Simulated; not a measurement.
# Simulated STM of V(110)-(2x2)-As, longbridge site, part 2 of 2

Aim: Tersoff-Hamann images and vacuum spectra of V(110)-(2x2)-As, longbridge site.

Plane-wave DFT, r2SCAN, built-in PAW (the session's first sound run).

So far, work function, upper face (eV): step 2 (relaxing the slab) 5.30; step 3 (band densities for the images) 5.30.

## (4) Another functional: hamiltonian.xc = "lda"

This step: plane-wave DFT, LDA, built-in PAW; Tersoff-Hamann images, but for the change named below.

The geometry is kept and the functional is LDA; other changes against the main runs: but for the change named below files and cutoff 500 → 420.

The input, input.yaml:

```yaml
crystal:
  lattice:
    - [5.2307934389, 0.0, 0.0]
    - [1.743597813, 4.9316393488, 0.0]
    - [0.0, 0.0, 25.7332385286]
  atoms:
    - { symbol: V, position: [0.0, 0.0, 0.3303120977] }
    - { symbol: V, position: [0.0, 0.5, 0.3303120977] }
    - { symbol: V, position: [0.5, 0.0, 0.3303120977] }
    - { symbol: V, position: [0.5, 0.5, 0.3303120977] }
    - { symbol: V, position: [0.25, 0.25, 0.4132966967] }
    - { symbol: V, position: [0.25, 0.75, 0.4132966967] }
    - { symbol: V, position: [0.75, 0.25, 0.4132966967] }
    - { symbol: V, position: [0.75, 0.75, 0.4132966967] }
    - { symbol: V, position: [0.0, 0.0, 0.4929543745] }
    - { symbol: V, position: [0.0, 0.5, 0.4937758185] }
    - { symbol: V, position: [0.5, 0.0, 0.4937758185] }
    - { symbol: V, position: [0.5, 0.5, 0.4919024081] }
    - { symbol: V, position: [0.2406507195, 0.2406507195, 0.5734283765] }
    - { symbol: V, position: [0.2630436731, 0.7369563269, 0.5689304957] }
    - { symbol: V, position: [0.7369563269, 0.2630436731, 0.5689304957] }
    - { symbol: V, position: [0.7593492805, 0.7593492805, 0.5734283765] }
    - { symbol: As, position: [0.0, 0.0, 0.6396416885] }
kpoints:
  mp_grid: { grid: [12, 12, 1] }
hamiltonian:
  xc: lda
scf:
  occupations: { method: fermi_dirac, width: 0.05 }
  convergence: { dr2_threshold: 1.0e-09 }
  n_extra_bands: 33
efield:
  axis: 3
  dipole_correction: true
  ramp_position: 0.97
  ramp_width: 0.06
output:
  band_densities: [{ e_range: [-0.7, 0] }, { e_range: [0, 0.7] }]
  write_potential: true
  write_density: true
  volumetric_format: npy
```

On the command line:

```sh
> dft run input.yaml --threads 4 --pin off --max-ram 12288MiB --backend cpu --events-out ev --progress --plain --runs-dir out
```

Run time: 2.2 min. Hardware: 4 threads of Intel Xeon Platinum 8488C (Sapphire Rapids), shared host; peak memory 5.2 GiB.

This step gave:

```
energy at zero smearing        : -50533.0071 eV
work function, upper face      : 5.378 eV
work function, lower face      : 5.046 eV
dipole along the normal        : -0.04725 e·Å
decay constant at -0.7 V       : 1.318 Å⁻¹
decay constant at +0.7 V       : 1.257 Å⁻¹
step between the vacuum levels : 0.3315 eV
```

Tip height over the top atom over a1 and a2. Constant current at the density 3.975e-05 e/Å^3, sample bias -0.7 V.

Ten even steps from '0' (2.35 Å) to '9' (3.44 Å):
```
999987543223567899
999887543212456789
898876543112346778
888776542111234667
677665432100123456
555554321000012345
444443211000001223
233322110000001112
222111000000011122
221110000001122333
432210000011234444
554321000012345555
665432100123456677
876643211124567788
887764321134567889
998765421234578899
999876532234578999
999886542224568899
```
Columns: a1 from 0 to 0.944; rows upwards: a2 from 0 to 0.944.

Tip height over the top atom over a1 and a2. Constant current at the density 3.288e-05 e/Å^3, sample bias +0.7 V.

Ten even steps from '_' (2.39 Å) to '@' (3.45 Å):
```
@@@@@@%%%%**++==::..::--==**##%%@@@@
@@@@@@%%%%**++==::....::==++**##%%@@
%%%%%%%%##**++==::....::--==++**##%%
##%%%%####**++--::......::--==++**##
**********++==--....____..::--==++**
++++++++++==--::..________..::--====
--======----::..____________..::::--
::::::::::....______________......::
::..........______________..........
::::......______________....::::::::
----::::..____________..::----======
++====--::..________..::--==++++++++
****++==--::..____....--==++********
####**++==--::......::--++**####%%%%
%%%%##**++==--::....::==++**##%%%%%%
@@@@%%##**++==::....::==++**%%%%@@@@
@@@@@@%%##**==--::..::==++**%%%%@@@@
@@@@@@%%##**++--::::::--++**##%%@@@@
```
Columns: a1 from 0 to 0.944; rows upwards: a2 from 0 to 0.944.

The work function comes to 5.38 eV, +0.08 eV from the first level.

## (5) Another functional: hamiltonian.xc = "rpbe"

This step: plane-wave DFT, RPBE, built-in PAW; Tersoff-Hamann images, but for the change named below.

The geometry is kept and the functional is RPBE; other changes against the main runs: but for the change named below files and cutoff 500 → 420.

Changes to input.yaml since step 4:

```diff
@@ -26,3 +26,3 @@
 hamiltonian:
-  xc: lda
+  xc: rpbe
 scf:
```

Elapsed: 2.3 min, on 4 threads; peak memory 5.2 GiB.

Numbers from this step:

```
energy at zero smearing        : -51525.6843 eV
work function, upper face      : 5.051 eV
work function, lower face      : 4.714 eV
dipole along the normal        : -0.04805 e·Å
decay constant at -0.7 V       : 1.277 Å⁻¹
decay constant at +0.7 V       : 1.206 Å⁻¹
step between the vacuum levels : 0.3370 eV
```

Tip height over the top atom over a1 and a2. Constant current at the density 4.488e-05 e/Å^3, sample bias -0.7 V.

Ten even steps from '_' (2.32 Å) to '@' (3.45 Å):
```
@@@@@@@@%%##**==--::::--++**##%%@@@@
@@@@@@%%%%##**==--::::::==++##%%%%@@
%%@@%%%%####++==--....::--==**##%%%%
%%%%%%####**++==::......::--==**####
########**++==--::..____..::--==++**
++****++++==--::..________..::--==++
==========--::::..__________..::::--
::------::::....____________....::::
::::::......______________......::::
::::::....____________....::::------
==--::::..__________..::::--========
++++==--::..________..::--==++++****
##**++==--::..____..::--==++**######
%%####**==--::......::==++**####%%%%
%%%%%%##**==--::....--==++####%%%%@@
@@@@%%%%##++==::::::--==**##%%%%@@@@
@@@@@@%%##**++--::::--==**##%%@@@@@@
@@@@@@%%%%##++==::::::==++##%%%%@@@@
```
Columns: a1 from 0 to 0.944; rows upwards: a2 from 0 to 0.944.

Tip height over the top atom over a1 and a2. Constant current at the density 3.906e-05 e/Å^3, sample bias +0.7 V.

Values in Å, 12 rows by 16 columns, each cell a mean:
```
3.43 3.42 3.38 3.30 3.19 3.04 2.87 2.70 2.59 2.63 2.77 2.94 3.11 3.24 3.34 3.40
3.36 3.36 3.33 3.27 3.17 3.03 2.86 2.69 2.56 2.56 2.66 2.82 2.99 3.13 3.24 3.32
3.20 3.22 3.20 3.15 3.06 2.94 2.79 2.63 2.50 2.47 2.52 2.64 2.78 2.92 3.05 3.14
3.02 3.04 3.04 3.00 2.92 2.81 2.68 2.55 2.44 2.41 2.44 2.51 2.61 2.73 2.85 2.94
2.75 2.78 2.78 2.75 2.69 2.61 2.52 2.44 2.38 2.37 2.38 2.42 2.48 2.55 2.62 2.69
2.62 2.62 2.61 2.58 2.53 2.47 2.42 2.38 2.35 2.36 2.39 2.44 2.49 2.53 2.57 2.60
2.70 2.65 2.59 2.52 2.46 2.41 2.38 2.36 2.38 2.42 2.50 2.58 2.65 2.71 2.73 2.73
2.90 2.83 2.74 2.64 2.54 2.45 2.40 2.39 2.43 2.51 2.63 2.75 2.84 2.91 2.94 2.94
3.15 3.08 2.99 2.86 2.72 2.59 2.49 2.45 2.50 2.63 2.78 2.93 3.04 3.12 3.17 3.18
3.30 3.25 3.16 3.04 2.89 2.73 2.59 2.52 2.55 2.69 2.86 3.02 3.15 3.24 3.30 3.32
3.42 3.38 3.31 3.20 3.06 2.90 2.73 2.60 2.59 2.72 2.89 3.06 3.20 3.31 3.38 3.42
3.45 3.43 3.37 3.28 3.15 2.99 2.81 2.66 2.60 2.70 2.86 3.04 3.19 3.31 3.39 3.44
```
Columns: a1 from 0 to 0.944; rows upwards: a2 from 0 to 0.944.

The work function comes to 5.05 eV, -0.25 eV from the first level.

## (6) The same run with other settings

This step: plane-wave DFT, r2SCAN, built-in PAW; Tersoff-Hamann images.

A run with a changed input: it repeats the earlier run that gave the images with kpoints.mp_grid.grid from [12, 12, 1] to [3, 3, 1]; its output block differs too.

Changes to input.yaml since step 5:

```diff
@@ -24,5 +24,5 @@
 kpoints:
-  mp_grid: { grid: [12, 12, 1] }
+  mp_grid: { grid: [3, 3, 1] }
 hamiltonian:
-  xc: rpbe
+  xc: r2scan
 scf:
```

Wall time 27 s (4 threads); peak memory 3.2 GiB; 97 s of CPU time.

| quantity | this run | earlier run | difference |
| --- | --- | --- | --- |
| work function, upper face (eV) | 5.277 | 5.302 | -0.025 |
| work function, lower face (eV) | 4.947 | 4.965 | -0.018 |
| dipole along the normal (e·Å) | -0.04711 | -0.04807 | 9.6e-4 |
| decay constant at -0.7 V (Å⁻¹) | 1.333 | 1.337 | -0.0042 |
| corrugation at -0.7 V, setpoint from 3 Å (Å) | 0.9553 | 1.055 | -0.100 |
| decay constant at +0.7 V (Å⁻¹) | 1.251 | 1.269 | -0.019 |
| corrugation at +0.7 V, setpoint from 3 Å (Å) | 1.305 | 1.048 | 0.26 |

What moves beyond 0.01 in its unit (for the dipole 0.5 % and 5e-5 e·Å, for corrugations under 0.1 Å a tenth of their size): corrugation at +0.7 V, setpoint from 3 Å (+0.257 Å), corrugation at -0.7 V, setpoint from 3 Å (-0.0998 Å), dipole along the normal (+0.000964 e·Å), work function, upper face (-0.0248 eV) and decay constant at +0.7 V (-0.0186 Å⁻¹), among others.

The change shows in the results, which are not taken further.

## (7) A changed input: crystal.symmetry = {"detect": false}

Another changed input: it repeats the earlier run that gave the images with crystal.symmetry to detect: false; its output block differs too.

Changes to input.yaml since step 6:

```diff
@@ -23,4 +23,5 @@
     - { symbol: As, position: [0.0, 0.0, 0.6396416885] }
+  symmetry: { detect: false }
 kpoints:
-  mp_grid: { grid: [3, 3, 1] }
+  mp_grid: { grid: [12, 12, 1] }
 hamiltonian:
```

Run time: 6.2 min. Hardware: 4 threads; peak memory 10 GiB; 24 min of CPU time.

Numbers from this step:

```yaml
energy_at_zero_smearing: -51531.1100 eV
work_function_upper_face: 5.302 eV
work_function_lower_face: 4.965 eV
dipole_along_the_normal: -0.04807 e·Å
decay_constant_at_minus_0p7_v: 1.337 Å⁻¹
decay_constant_at_plus_0p7_v: 1.269 Å⁻¹
step_between_the_vacuum_levels: 0.3372 eV
```

Tip height over the top atom over a1 and a2. Constant current at the density 2.917e-05 e/Å^3, sample bias -0.7 V.

Ten even steps from '0' (2.38 Å) to '9' (3.44 Å):
```
99998765321234578899
99998765421123567889
99988765421112456788
88887765321112345678
77777654321001234567
66666543211000123455
55555433210000012234
33443322100000001123
22222211000000001112
11111110000000111111
22111000000001122222
33211000000012233443
54322100000123345555
65543210001123456666
77654321001234567777
88765432111235677888
98876542111245678899
99887653211245678999
99988754321235678999
99998765321235678999
```
Columns: a1 from 0 to 0.95; rows upwards: a2 from 0 to 0.95.

Tip height over the top atom over a1 and a2. Constant current at the density 2.568e-05 e/Å^3, sample bias +0.7 V.

Values in Å, 12 rows by 16 columns, each cell a mean:
```
3.43 3.42 3.37 3.30 3.17 3.02 2.85 2.69 2.59 2.63 2.77 2.94 3.12 3.24 3.34 3.40
3.35 3.35 3.32 3.26 3.15 3.01 2.85 2.68 2.56 2.57 2.66 2.80 2.99 3.12 3.23 3.30
3.21 3.23 3.21 3.17 3.06 2.94 2.79 2.64 2.52 2.50 2.55 2.65 2.81 2.95 3.07 3.15
2.99 3.02 3.02 2.98 2.90 2.80 2.67 2.56 2.47 2.44 2.46 2.51 2.61 2.72 2.83 2.92
2.77 2.80 2.80 2.77 2.71 2.63 2.55 2.48 2.42 2.41 2.43 2.45 2.51 2.57 2.64 2.71
2.62 2.62 2.61 2.59 2.54 2.50 2.45 2.42 2.40 2.41 2.43 2.47 2.51 2.54 2.57 2.60
2.68 2.63 2.58 2.53 2.48 2.44 2.42 2.41 2.42 2.46 2.52 2.59 2.66 2.70 2.72 2.71
2.89 2.82 2.74 2.64 2.54 2.48 2.44 2.43 2.46 2.54 2.64 2.75 2.86 2.91 2.94 2.94
3.11 3.04 2.95 2.83 2.68 2.57 2.49 2.47 2.52 2.63 2.77 2.91 3.03 3.10 3.14 3.15
3.30 3.24 3.16 3.04 2.88 2.72 2.60 2.53 2.57 2.70 2.86 3.02 3.16 3.24 3.30 3.32
3.40 3.36 3.29 3.19 3.03 2.86 2.70 2.59 2.60 2.72 2.88 3.05 3.21 3.30 3.37 3.40
3.44 3.42 3.36 3.27 3.13 2.97 2.80 2.65 2.61 2.70 2.86 3.03 3.20 3.31 3.39 3.43
```
Columns: a1 from 0 to 0.95; rows upwards: a2 from 0 to 0.95.

| quantity | this run | earlier run | difference |
| --- | --- | --- | --- |
| work function, upper face (eV) | 5.302 | 5.302 | 2.1e-6 |
| work function, lower face (eV) | 4.965 | 4.965 | -1.1e-6 |
| dipole along the normal (e·Å) | -0.04807 | -0.04807 | -4.5e-7 |
| decay constant at -0.7 V (Å⁻¹) | 1.337 | 1.337 | 1.6e-7 |
| corrugation at -0.7 V, setpoint from 3 Å (Å) | 1.055 | 1.055 | -2.3e-8 |
| decay constant at +0.7 V (Å⁻¹) | 1.269 | 1.269 | 1.4e-5 |
| corrugation at +0.7 V, setpoint from 3 Å (Å) | 1.048 | 1.048 | 1.1e-5 |

Nothing in the table moves by 0.01 in its unit (for the dipole 0.5 % and 5e-5 e·Å).

## (8) Outcome

```
work function                                                       : 5.30 eV
filled states, sample bias -0.2 V, setpoint the mean density at 3 Å : corrugation 1.1 Å, highest over As
filled states, sample bias -0.2 V, setpoint the mean density at 5 Å : corrugation 0.62 Å, highest over As
filled states, sample bias -0.7 V, setpoint the mean density at 3 Å : corrugation 1.1 Å, highest over As
filled states, sample bias -0.7 V, setpoint the mean density at 5 Å : corrugation 0.59 Å, highest over As
filled states, sample bias -1.5 V, setpoint the mean density at 3 Å : corrugation 1.1 Å, highest over As
filled states, sample bias -1.5 V, setpoint the mean density at 5 Å : corrugation 0.59 Å, highest over As
empty states, sample bias +0.2 V, setpoint the mean density at 3 Å  : corrugation 1.3 Å, highest over As
empty states, sample bias +0.2 V, setpoint the mean density at 5 Å  : corrugation 0.60 Å, highest over As
empty states, sample bias +0.7 V, setpoint the mean density at 3 Å  : corrugation 1.0 Å, highest over As
empty states, sample bias +0.7 V, setpoint the mean density at 5 Å  : corrugation 0.52 Å, highest over As
empty states, sample bias +1.5 V, setpoint the mean density at 3 Å  : corrugation 1.2 Å, highest over As
empty states, sample bias +1.5 V, setpoint the mean density at 5 Å  : corrugation 0.66 Å, highest over As
```

What this shows: The bright spots lie over As in the filled states and over As in the empty states, with corrugations from 0.52 to 1.3 Å. Between 3 and 5 Å the density falls as exp(−2κz) with κ from 1.23 to 1.37 Å⁻¹, so the current drops by a factor of 12 to 16 per ångström. The Tersoff-Hamann model takes an s-wave tip and leaves out forces between tip and sample. The in-plane cell was held at the value typed in, not relaxed. The main runs have no spin polarisation; a magnetic state could lie lower and would change these results. Spin-orbit coupling is left out.

[Logs are printed without paths, hosts, clocks, repeated set-up lines and the standing remarks that a program may print on its own settings, such as how far it seeks lower states.]

[Hosts, paths, dates, database ids (printed as entryN), source tags and the programs' standing remarks are cut or masked in the printed files.]
